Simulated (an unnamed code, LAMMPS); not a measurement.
# Charge trapping in glassy 61SiO2-13Al2O3-13Li2O-13Na2O (mol %) (101 atoms), part 2 of 4

Aim: add and remove one electron in glassy 61SiO2-13Al2O3-13Li2O-13Na2O (mol %) (101 atoms), with atoms held and relaxed, and read trapping energy and localisation.

unnamed code; Kohn-Sham DFT, PBE, PAW (set soft_2), plane waves.

The cell: 19 Si, 8 Al, 8 Li, 8 Na and 58 O. The quench rate of 20 K/ps far exceeds what a furnace or splat quench reaches. The starting topology of bonds comes from the classical model. The Brillouin zone is sampled at Γ only, in a cell whose shortest periodic width is 11 Å.

So far. Step 2 (Single point at the start): The r.m.s. force at the start is 1.3 eV/Å. Step 3 (Relaxation): The relaxation converged after 16 steps, 9.01 eV below its start, with a largest force component of 0.039 eV/Å.

## Step 4: Single point at the relaxed geometry

One more single point at the end of the walk gives the fuller output and checks the residual forces.

The input, input.yaml:

```yaml
crystal:
  lattice:
    - [10.71328, 0.0, 0.0]
    - [0.0, 10.71328, 0.0]
    - [0.0, 0.0, 10.71328]
  atoms:
    - { symbol: Si, position: [0.10101, 0.17215, 0.41886] }
    - { symbol: Si, position: [0.15147, 0.51037, 0.23989] }
    - { symbol: Si, position: [0.52698, 0.67893, 0.00878] }
    - { symbol: Si, position: [0.30084, 0.29476, 0.13041] }
    - { symbol: Si, position: [0.63915, 0.46518, 0.36686] }
    - { symbol: Si, position: [0.07149, 0.14045, 0.12214] }
    [... 89 atom lines left out ...]
    - { symbol: O, position: [0.31695, 0.64852, 0.72947] }
    - { symbol: O, position: [0.06349, 0.51036, 0.3605] }
    - { symbol: O, position: [0.09859, 0.00051, 0.07228] }
    - { symbol: O, position: [0.83898, 0.74844, 0.76833] }
    - { symbol: O, position: [0.81216, 0.39679, 0.05167] }
    - { symbol: O, position: [0.36901, 0.18036, 0.20096] }
kpoints:
  mp_grid: { grid: [1, 1, 1] }
hamiltonian:
  xc: pbe
scf:
  occupations: { method: gaussian, width: 0.05 }
output:
  forces: true
  stress: true
  populations: true
  dos:
    method: { smearing: { sigma: 0.08 } }
    de: 0.1
    projected: { site_lists: { Al: [Al], Li: [Li], Na: [Na], O: [O], Si: [Si] } }
  eigenvalues: true
  write_density: true
  write_potential: true
  volumetric_format: npy
  elf: true
```

The run is started by

```
> dft run input.yaml --threads 4 --pin off --max-ram 8192MiB --backend cpu --events-out ev --progress --plain --runs-dir out
```

Numbers of over 12 decimals in the logs are rounded to 6 here.

The log of the run:

```text
[...]
Crystal: 101 atoms, lattice volume = 1229.610 Å³
Basis set: ecut = 420 eV, 23871 PW (Γ), exchange–correlation on 144×144×144 points (8 copies of the dense FFT grid, shifted against one another)
Bands: 373, of which v1, the nominal top of the filled ones, is band 272 counted from 1 (271 counted from 0)
Symmetry: 1 space group operations
[...]
k-points: 1
[...]
SCF iter   1: F=—  HF=-62936.605757 eV  |F-HF|=—  |Δ(HF+E_count)|=         —  Δρ=1.76e-3  dr2=3.56e-2  ethr=1.77e-3  ⟨swp⟩=5.0  Hψ=1477  notcnv=0  defer=94
[...]
SCF iter   9: F=-62936.622742 eV  HF=-62936.622742 eV  |F-HF|=4.07e-9  |Δ(HF+E_count)|=   5.34e-8  Δρ=1.30e-6  dr2=1.80e-8  ethr=1.84e-11  ⟨swp⟩=19.0  Hψ=3276  notcnv=0
SCF 1 converged in 9 iterations: F = -62936.622742 eV  dr2 = 1.80e-8
[...]
SCF converged after 9 iterations
Free energy (F): -62936.622742 eV
[...]
Internal energy: -62936.622742 eV  (E = F + TS)
E sigma→0 (E₀):  -62936.622742 eV
Fermi energy:    5.647218 eV
[...]
--- Forces (eV/Å), atoms counted from 1 ---
  atom   1  Si     0.00307901     0.01084657    -0.02681511
  atom   2  Si     0.00334139     0.00864996     0.01902000
  atom   3  Si    -0.00130099     0.01487480     0.00776945
  atom   4  Si     0.02261088     0.00623138     0.00020716
  atom   5  Si    -0.02033459    -0.00700838     0.00233591
  atom   6  Si    -0.00676105     0.00140324     0.00680369
  atom   7  Si    -0.03787442     0.03730622     0.00835849
  atom   8  Si     0.01644305    -0.00603007     0.00157439
  atom   9  Si     0.00329585     0.00888419    -0.00522990
  atom  10  Si     0.01096385     0.00719708     0.00316213
  atom  11  Si     0.02045558     0.00432673    -0.01699558
  atom  12  Si     0.01091693    -0.00228879    -0.01019818
  atom  13  Si     0.00107197     0.01436570    -0.00289915
  atom  14  Si     0.00587174     0.02665638     0.02028298
[...]
atom 100  O     -0.00057791     0.02041838     0.00689579
  atom 101  O     -0.01963026     0.00406858     0.01025601
  max |Σ_I F_I| component: 3.73e-5 eV/Å
--- Stress (GPa, compression-positive) ---
        2.111023       0.078717       1.440339
        0.078704      -0.438393      -0.958056
        1.440334      -0.958056       3.528048
  P = ⅓ Tr σ = 1.7336 GPa (17.336 kbar)
--- Band table (eV) ---
[...]
--- Löwdin populations: 101 sites ---
  site symbol       q [e]
     0     Si      2.3764
     1     Si      2.3054
     2     Si      2.2661
[...]
100      O      6.8253
  spilling = 0.010501 (of n_electrons = 544.000000)
```

Run time: 21 s. Hardware: 4 threads of Arm Neoverse V1, shared host; peak memory 1.6 GiB.

Read from the output:

| Property | Result |
| --- | --- |
| free energy | -62936.6227 eV |
| free energy per atom | -623.1349 eV/atom |
| SCF cycles | 9 |
| pressure | 1.734 GPa |
| r.m.s. force component | 0.01095 eV/Å |
| longest force | 0.05382 eV/Å |
| Fermi energy | 5.647 eV |
| gap (highest filled to lowest empty level) | 3.99 eV |
| spilling of the projection | 0.0105 |

Löwdin charges by element (they lack the spilled electrons, 0.057 e an atom on average):

```tsv
element	coordination	atoms	mean charge (e)	spread	least	most
Al	all	8	1.31	0.0205	1.28	1.34
Li	all	8	0.806	0.0104	0.794	0.832
Na	all	8	0.817	0.0096	0.802	0.834
O	all	58	-0.860	0.0711	-1.02	-0.756
Si	all	19	1.69	0.0481	1.60	1.76
```

States in the cell by windows of 1 eV, zero at the Fermi level; the larger projections on atomic orbitals stand beside the total:

```tsv
from (eV)	to (eV)	total	O p	Si p
-10	-9	15.8	11.1	1.3
-9	-8	22.7	16.9	3.0
-8	-7	26.4	20.3	3.4
-7	-6	35.3	28.0	3.5
-6	-5	57.0	48.9	2.8
-5	-4	65.0	59.5	1.6
-4	-3	70.6	66.8	1.0
-3	-2	42.1	40.4	0.5
-2	-1	0.7	0.7	0.0
-1	1	0.0	0.0	0.0
1	2	1.4	0.0	0.0
2	3	0.6	0.0	0.0
3	4	10.2	1.1	0.8
4	5	13.7	1.4	2.1
```

The curve was stored every 0.100 eV, coarse against its broadening of 0.08 eV, so these counts are rough.

Between -26 and -10 eV lie 176 more states.

The stored curve holds about 512 of the 544 electrons; the rest, give or take the few that broadening carries across the Fermi level, lie in deeper levels below its range.

The levels nearest the highest filled one (over half full), pooled over k-points and spins:

```tsv
level less the highest filled one (eV)	occupation
-0.477	2
-0.368	2
-0.350	2
-0.267	2
-0.224	2
0	2
3.99	0
5.49	0
5.62	0
5.79	0
5.84	0
5.93	0
```

Electrostatic potential energy in the ab plane at fractional z = 0.428, with atoms of Si and Al and Li and Na and O within 0.2 Å of it. With pseudopotentials it is smooth inside the atoms' cores, unlike the true potential.

Ten even steps from '_' (-40 eV) to '@' (10 eV), each cell a mean:
```
%%%%@@%%******++****++##**####--....==##@@@@@@@@@@@@@@@@@@%%
==++##@@@@%%****####++##%%@@%%##++++##%%@@@@@@@@@@@@@@@@%%**
::--**%%@@%%##++****++##@@@@@@%%::__::%%@@@@@@@@@@@@@@@@%%++
++**%%@@@@@@%%######%%%%@@@@@@##..__..**@@@@@@@@@@@@@@@@@@##
@@@@@@@@@@@@@@@@@@@@@@@@@@@@@@@@++--==##%%@@@@@@@@@@@@@@@@@@
@@@@@@@@@@@@@@@@@@@@@@@@@@@@@@@@##**++**##%%@@@@@@@@@@@@@@@@
@@@@@@@@@@@@@@@@@@@@@@@@@@@@@@%%##**==++##%%@@@@@@%%####%%@@
@@@@@@@@%%%%@@@@@@@@@@@@@@@@@@@@%%##++++%%@@@@@@%%++....++%%
@@@@@@@@%%%%%%@@@@@@@@@@@@@@@@@@@@++____++@@@@@@%%--____--%%
@@@@@@@@@@%%@@@@@@@@@@@@@@@@@@@@@@++..__++@@@@@@%%**----**%%
@@@@@@@@@@@@@@@@@@@@@@@@@@@@@@@@@@%%**++##@@@@@@@@%%%%%%%%@@
@@%%%%@@@@@@@@@@@@@@%%@@@@@@@@@@@@##**++**%%@@@@@@@@@@@@@@@@
@@@@@@@@@@@@@@@@@@@@%%%%@@@@@@@@%%##--::==####**%%@@@@@@@@@@
@@@@@@@@@@@@@@@@%%##****##%%@@%%####++==**++..__::%%@@%%%%%%
%%@@@@@@@@@@@@@@##++****++##**----**%%##%%**..__::%%%%%%####
@@@@@@@@@@@@@@%%##++####++****----##@@@@@@@@##**%%@@@@%%%%%%
@@@@@@@@@@**::--****++++++##%%%%%%@@@@@@@@@@@@@@@@@@@@@@@@@@
%%%%##**##::____++%%####%%%%@@@@@@@@@@@@@@@@@@@@@@@@@@@@@@%%
##++..__::==::==##@@@@@@@@@@@@@@@@@@@@@@@@@@@@@@@@@@@@@@%%**
##::______++%%@@@@@@@@@@@@@@@@@@@@@@@@@@@@@@@@@@@@@@@@@@@@%%
##==____..**%%@@@@@@@@@@@@@@@@@@@@@@##----##@@@@%%%%@@@@@@@@
%%##++====##%%@@@@@@@@%%####%%%%####==____++@@@@%%%%%%@@@@@@
@@@@%%==..::##%%%%%%%%--....++==..::======%%@@@@%%%%%%@@@@@@
@@@@%%==__..**##****##--__..++..____::##@@@@@@@@@@%%@@@@@@@@
```
Columns run along a (10.7 Å; values clipped at the 3rd and 97th percentile), rows up along b (10.7 Å). Atoms in or near the plane, at fractional coordinates: Si at (0.10, 0.17), Al at (0.29, 0.93), Al at (0.36, 0.36), Li at (0.02, 0.89), Na at (0.89, 0.64), O at (0.58, 0.86), O at (0.77, 0.41), O at (0.22, 0.26).

ELF in the ab plane at fractional z = 0.428, with atoms of Si and Al and Li and Na and O within 0.2 Å of it. It is the smooth field of the valence electrons, not physical close to the nuclei.

Ten even steps from '0' (0.00) to '9' (0.95), each cell a mean:
```
015888730058876223321100000000
751354200004421478751000000003
992011000000002786774000000004
320000111100004874784000000000
000000111000003788872010000000
000000000000001345431111000000
000000000000000012332100002210
000000000000000147886300055551
010001000111000268778620163352
254100002454200268768620045540
678620015777410047886310001101
788851026887410013553234420004
688740025787311343214778873003
255310002553136777426875884000
011001111000168888525776883000
000036776100168888512688851000
421268888610035786300255410245
752378568730001331000001002678
872268788610000000122100014788
752225665200000013677641004777
521233210013542026888873001455
125787520158886336867873000122
037877851278778515888872000000
047877861388678511466541000000
```
Columns run along a (10.7 Å), rows up along b (10.7 Å). Atoms in or near the plane, at fractional coordinates: Si at (0.10, 0.17), Al at (0.29, 0.93), Al at (0.36, 0.36), Li at (0.02, 0.89), Na at (0.89, 0.64), O at (0.58, 0.86), O at (0.77, 0.41), O at (0.22, 0.26).

Filled and empty levels are parted by 3.99 eV (at Γ alone); a semilocal functional tends to put such gaps too low. In a disordered cell it changes from sample to sample, and tail or defect levels can set it. Mean Löwdin charges: Al +1.31, Li +0.81, Na +0.82, O -0.86, Si +1.69 e (they miss 1.1 % of the electrons, so they add up to more than the cell's charge).

## Step 5: An extra electron, atoms held

The electron count changes by one with the atoms held: a vertical process, on a uniform background, with spin and a narrow Fermi–Dirac smearing. Its energy against the neutral cell hangs on the program's zero of potential.

The input, input.yaml:

```yaml
crystal:
  lattice:
    - [10.71328, 0.0, 0.0]
    - [0.0, 10.71328, 0.0]
    - [0.0, 0.0, 10.71328]
  atoms:
    [... the 101 atom lines of step 4 ...]
total_charge: -1
kpoints:
  mp_grid: { grid: [1, 1, 1] }
hamiltonian:
  xc: pbe
scf:
  occupations: { method: fermi_dirac, width: 0.01 }
  lower_state_search: "off"
output:
  forces: true
  stress: true
  populations: true
  dos:
    method: { smearing: { sigma: 0.08 } }
    de: 0.1
    projected: { site_lists: { Al: [Al], Li: [Li], Na: [Na], O: [O], Si: [Si] } }
  eigenvalues: true
  write_density: true
  write_potential: true
  volumetric_format: npy
magnetization:
  spin_polarized: true
  initial_magnetization: 1
```

The log of the run:

```text
[...]
Crystal: 101 atoms, lattice volume = 1229.610 Å³
Basis set: ecut = 420 eV, 23871 PW (Γ), exchange–correlation on 144×144×144 points (8 copies of the dense FFT grid, shifted against one another)
Bands: 374, of which v1, the nominal top of the filled ones, is band 273 counted from 1 (272 counted from 0)
Symmetry: 1 space group operations
[...]
k-points: 1
[...]
Starting moments: Σ|m| = 1 μB on 101 of 101 sites
[...]
SCF iter   1: F=—  HF=-62985.429675 eV  |F-HF|=—  |Δ(HF+E_count)|=         —  Δρ=5.37e-2 (↑5.29e-2 ↓5.37e-2)  dr2=1.69e2  dr2_m=1.41e-2  M=1.000 μB ∫|m|=1.006 μB  β_m=1.00  ethr=3.10e-3  ⟨swp⟩=7.0  Hψ=3238  notcnv=0  defer=78
[...]
spin=Collinear: Resta preconditioning applied to the charge; magnetization (m = ρ↑ − ρ↓) channel mixes plain (no charge-response kernel on spin).
SCF iter   2: F=—  HF=-62947.122665 eV  |F-HF|=—  |Δ(HF+E_count)|=         —  Δρ=2.78e-2 (↑2.76e-2 ↓2.78e-2)  dr2=5.58e1  dr2_m=8.41e-4  M=1.000 μB ∫|m|=1.038 μB  β_m=0.30  ethr=3.10e-3  ⟨swp⟩=2.0  Hψ=1383  notcnv=0  defer=195
[...]
SCF iter   8: F=—  HF=-62929.008441 eV  |F-HF|=—  |Δ(HF+E_count)|=   6.56e-3  Δρ=3.55e-4 (↑3.55e-4 ↓3.51e-4)  dr2=3.62e-3  dr2_m=3.20e-4  M=0.872 μB ∫|m|=0.901 μB  β_m=0.30  ethr=2.44e-6  ⟨swp⟩=3.0  Hψ=1121  notcnv=0  defer=190
[...]
spin-set hold released at iteration 8 (site moments contracting): the magnetisation degrees of freedom join the quasi-Newton model from the next iteration; the mixer history was flushed
SCF iter   9: F=—  HF=-62929.009955 eV  |F-HF|=—  |Δ(HF+E_count)|=   1.51e-3  Δρ=2.61e-4 (↑2.61e-4 ↓2.46e-4)  dr2=2.24e-3  dr2_m=1.75e-4  M=0.865 μB ∫|m|=0.894 μB  β_m=0.65  ethr=6.65e-7  ⟨swp⟩=2.0  Hψ=1082  notcnv=0  defer=190
SCF iter  10: F=—  HF=-62929.013120 eV  |F-HF|=—  |Δ(HF+E_count)|=   3.16e-3  Δρ=6.41e-5 (↑6.41e-5 ↓5.34e-5)  dr2=2.76e-4  dr2_m=8.62e-6  M=0.830 μB ∫|m|=0.859 μB  β_m=0.77  ethr=4.10e-7  ⟨swp⟩=2.5  Hψ=1121  notcnv=0  defer=190
[...]
SCF iter  16: F=-62929.015701 eV  HF=-62929.015701 eV  |F-HF|=2.31e-8  |Δ(HF+E_count)|=   3.60e-7  Δρ=1.25e-6 (↑1.20e-6 ↓1.25e-6)  dr2=5.37e-8  dr2_m=2.22e-9  M=0.756 μB ∫|m|=0.781 μB  β_m=0.80  ethr=1.83e-11  ⟨swp⟩=20.5  Hψ=6727  notcnv=0
SCF iter  17: F=-62929.015701 eV  HF=-62929.015701 eV  |F-HF|=2.18e-10  |Δ(HF+E_count)|=   1.78e-8  Δρ=4.22e-7 (↑4.22e-7 ↓3.86e-7)  dr2=6.15e-9  dr2_m=2.65e-10  M=0.755 μB ∫|m|=0.780 μB  ethr=9.86e-12  ⟨swp⟩=6.0  Hψ=3832  notcnv=0
SCF 1 converged in 17 iterations: F = -62929.015701 eV  dr2 = 6.15e-9
[...]
SCF converged after 17 iterations
Magnetization: 0.7552 μB (272.8776 up, 272.1224 down)
Absolute magnetization: 0.7816 μB (∫|ρ↑−ρ↓|, with the PAW one-centre terms)
[...]
Per-site moments (μB) at R_I (Å): [(0.00113892, 0.667286), (0.000860297, 0.659743), (0.000819688, 0.644036), (0.000676845, 0.665997), (0.00121503, 0.672025), [...]
Free energy (F): -62929.015701 eV
[...]
Internal energy: -62929.008267 eV  (E = F + TS)
E sigma→0 (E₀):  -62929.011984 eV
Entropy (-TS):   -0.007434 eV (-0.074 meV/atom)
Fermi energy:    7.596740 eV
[...]
Σ components = -62929.015701   (vs F -62929.015701, Δ=0.00e0)
--- Forces (eV/Å), atoms counted from 1 ---
  atom   1  Si    -0.21563112     0.01687663     0.04765083
  atom   2  Si    -0.07102453    -0.04952013     0.05670416
  atom   3  Si     0.03374447     0.03611915     0.00767146
  atom   4  Si    -0.00619462    -0.03167348     0.00498783
[...]
atom 101  O     -0.02237024    -0.00459684     0.02539290
  max |Σ_I F_I| component: 3.64e-5 eV/Å
--- Stress (GPa, compression-positive) ---
        2.270223       0.079829       1.391313
        0.079817      -0.125858      -0.894466
        1.391307      -0.894467       3.659066
  P = ⅓ Tr σ = 1.9345 GPa (19.345 kbar)
--- Band table (eV) ---
[...]
--- Löwdin populations: 101 sites ---
  site symbol       q [e]    m [muB]
     0     Si      2.3817     0.0046
     1     Si      2.3131     0.0042
     2     Si      2.2737     0.0042
[...]
100      O      6.8277     0.0022
  spilling = 0.010547 (of n_electrons = 545.000000)
```

Elapsed: 59 s, on 4 threads; peak memory 2.6 GiB.

An extra electron, atoms held: the energy stands 7.61 eV above that of the reference, with a moment of 0.76 μB.

The levels nearest the highest filled one (over half full), pooled over k-points and spins:

```tsv
level less the highest filled one (eV)	occupation
-4.18	1
-3.96	1
-3.96	1
0	0.878
0.0394	0.122
1.49	0
1.55	0
1.62	0
```

Spin density in the ab plane at fractional z = 0.428, with atoms of Si and Al and Li and Na and O within 0.2 Å of it.

Ten even steps from '0' (-0.53 × 1e-3 e/Å³) to '9' (6.22 × 1e-3 e/Å³), each cell a mean:
```
210000111110110112221222334332
111112211111100000011122222221
211223321112111026401112221111
111223322122111039610111111110
112222221111111001101111111111
222222221111111111122211111111
222222211111112222222221111111
222221111111111111000112111111
221111111111111101571011112211
111111111111111101792011211111
100001110000111110110111221111
000001110000011122322111112211
100001111000111123553100011111
111111111111100001342032001111
111111111211100210121145101111
222110001111110210111001011111
122102520233321000111111112111
012204920134421111112222222100
002101200122222111111222332100
001111001111111211100122332100
222111111111111221010012333321
332011011100001221176102234443
321273011100230121033112344544
210251012101561011111112344543
```
Columns run along a (10.7 Å), rows up along b (10.7 Å). Atoms in or near the plane, at fractional coordinates: Si at (0.10, 0.17), Al at (0.29, 0.93), Al at (0.36, 0.36), Li at (0.02, 0.89), Na at (0.89, 0.64), O at (0.58, 0.86), O at (0.77, 0.41), O at (0.22, 0.26).

## Step 6: An extra electron, atoms relaxed

The atoms now respond to the charge; the energy gained comes from screening by the atoms, from trapping if the charge localises, and from any strain left in the reference.

input.yaml, the sections that differ from step 5:

```yaml
output:
  forces: true
relax:
  f_tol: 0.05
  max_steps: 90
# crystal, total_charge, kpoints, hamiltonian, scf, magnetization: as in step 5
```

The log of the run:

```text
[...]
Crystal: 101 atoms, lattice volume = 1229.610 Å³
Basis set: ecut = 420 eV, 23871 PW (Γ), exchange–correlation on 144×144×144 points (8 copies of the dense FFT grid, shifted against one another)
Bands: 374, of which v1, the nominal top of the filled ones, is band 273 counted from 1 (272 counted from 0)
Symmetry: 1 space group operations
[...]
k-points: 1
[...]
Starting moments: Σ|m| = 1 μB on 101 of 101 sites
[...]
SCF iter   1: F=—  HF=-62985.429675 eV  |F-HF|=—  |Δ(HF+E_count)|=         —  Δρ=5.37e-2 (↑5.29e-2 ↓5.37e-2)  dr2=1.69e2  dr2_m=1.41e-2  M=1.000 μB ∫|m|=1.006 μB  β_m=1.00  ethr=3.10e-3  ⟨swp⟩=7.0  Hψ=3238  notcnv=0  defer=78
[...]
SCF iter   2: F=—  HF=-62947.122664 eV  |F-HF|=—  |Δ(HF+E_count)|=         —  Δρ=2.78e-2 (↑2.76e-2 ↓2.78e-2)  dr2=5.58e1  dr2_m=8.41e-4  M=1.000 μB ∫|m|=1.038 μB  β_m=0.30  ethr=3.10e-3  ⟨swp⟩=2.0  Hψ=1383  notcnv=0  defer=195
[...]
SCF iter   8: F=—  HF=-62929.010485 eV  |F-HF|=—  |Δ(HF+E_count)|=   8.61e-3  Δρ=3.55e-4 (↑3.55e-4 ↓3.50e-4)  dr2=3.62e-3  dr2_m=3.20e-4  M=0.872 μB ∫|m|=0.901 μB  β_m=0.30  ethr=2.44e-6  ⟨swp⟩=2.0  Hψ=1306  notcnv=0  defer=190
[...]
SCF iter  10: F=—  HF=-62929.015174 eV  |F-HF|=—  |Δ(HF+E_count)|=   3.17e-3  Δρ=6.42e-5 (↑6.42e-5 ↓5.40e-5)  dr2=2.76e-4  dr2_m=8.62e-6  M=0.830 μB ∫|m|=0.860 μB  β_m=0.77  ethr=4.10e-7  ⟨swp⟩=2.5  Hψ=1122  notcnv=0  defer=190
[...]
SCF iter  13: F=-62929.015694 eV  HF=-62929.015690 eV  |F-HF|=4.14e-6  |Δ(HF+E_count)|=   2.13e-5  Δρ=9.08e-6 (↑9.08e-6 ↓7.90e-6)  dr2=2.45e-6  dr2_m=5.54e-7  M=0.775 μB ∫|m|=0.801 μB  β_m=0.89  ethr=3.37e-9  ⟨swp⟩=1.0  Hψ=1835  notcnv=0
SCF iter  14: F=-62929.015699 eV  HF=-62929.015699 eV  |F-HF|=1.75e-7  |Δ(HF+E_count)|=   9.03e-6  Δρ=5.99e-6 (↑5.99e-6 ↓5.23e-6)  dr2=9.65e-7  dr2_m=1.20e-7  M=0.763 μB ∫|m|=0.789 μB  ethr=4.49e-10  ⟨swp⟩=1.0  Hψ=1852  notcnv=0
SCF 1 converged in 14 iterations: F = -62929.015699 eV  dr2 = 9.65e-7
[...]
relax step   1: F+E_penalty+E_count = -62929.01569912 eV  Δ(F+E_penalty+E_count) = +0.000e0 eV  max|allowed force component| = 2.163e-1 eV/Å  Δτ_max = 0.0000 Å  (14 SCF iters, dr2 threshold 6.25e-5 eV, accepted)
[...]
relax step   2: F+E_penalty+E_count = -62929.02604530 eV  Δ(F+E_penalty+E_count) = -1.035e-2 eV  max|allowed force component| = 1.167e-1 eV/Å  Δτ_max = 0.0308 Å  (6 SCF iters, dr2 threshold 2.92e-6 eV, accepted)
[...]
relax step   3: F+E_penalty+E_count = -62929.03261457 eV  Δ(F+E_penalty+E_count) = -6.569e-3 eV  max|allowed force component| = 5.446e-2 eV/Å  Δτ_max = 0.0345 Å  (10 SCF iters, accepted)
[...]
relax step   4: F+E_penalty+E_count = -62929.03374648 eV  Δ(F+E_penalty+E_count) = -1.132e-3 eV  max|allowed force component| = 4.665e-2 eV/Å  Δτ_max = 0.0097 Å  (8 SCF iters, accepted)
SCF converged after 8 iterations
Magnetization: 0.8637 μB (272.9319 up, 272.0681 down)
Absolute magnetization: 0.8954 μB (∫|ρ↑−ρ↓|, with the PAW one-centre terms)
[...]
Per-site moments (μB) at R_I (Å): [(0.00136366, 0.668398), (0.000909491, 0.659316), (0.000846497, 0.644282), (0.000710622, 0.665952), (0.00132517, 0.672108), [...]
Free energy (F): -62929.033746 eV
[...]
Internal energy: -62929.028771 eV  (E = F + TS)
E sigma→0 (E₀):  -62929.031259 eV
Entropy (-TS):   -0.004975 eV (-0.049 meV/atom)
Fermi energy:    7.560567 eV
[...]
Σ components = -62929.033746   (vs F -62929.033746, Δ=0.00e0)
--- Forces (eV/Å), atoms counted from 1 ---
  atom   1  Si     0.00308359     0.00289837    -0.01509421
  atom   2  Si     0.01507978     0.01062331    -0.00200117
  atom   3  Si     0.00439631    -0.00798933     0.00028686
  atom   4  Si     0.00101945     0.00200101     0.00622911
[...]
atom 101  O      0.00388770    -0.00268351    -0.00502061
  max |Σ_I F_I| component: 6.26e-5 eV/Å
--- Relaxed structure (4 steps of the walk, 4 accepted, 0 SCFs on fresh bases) ---
  F+E_penalty+E_count = -62929.03374648 eV   max|allowed force component| = 4.665e-2 eV/Å
  atoms:
    - { symbol: Si, position: [0.100262, 0.172450, 0.418661] }
    - { symbol: Si, position: [0.151473, 0.510282, 0.239867] }
    - { symbol: Si, position: [0.527453, 0.679186, 0.00919965] }
    - { symbol: Si, position: [0.301163, 0.294693, 0.130277] }
[...]
- { symbol: O, position: [0.368929, 0.180179, 0.201009] }
```

Run time: 1.7 min. Hardware: 4 threads; peak memory 2.5 GiB.

The relaxation converged after 4 steps, 0.0180 eV below its start, with a largest force component of 0.047 eV/Å.

An extra electron, atoms relaxed: the energy stands 7.59 eV above that of the reference, with a moment of 0.86 μB.

(Continued in part 3 of 4.)

[Logs are printed without paths, hosts, clocks, repeated set-up lines and the standing remarks that a program may print on its own settings, such as how far it seeks lower states.]

[Hosts, paths, dates, database ids (printed as entryN), source tags and the programs' standing remarks are cut or masked in the printed files.]
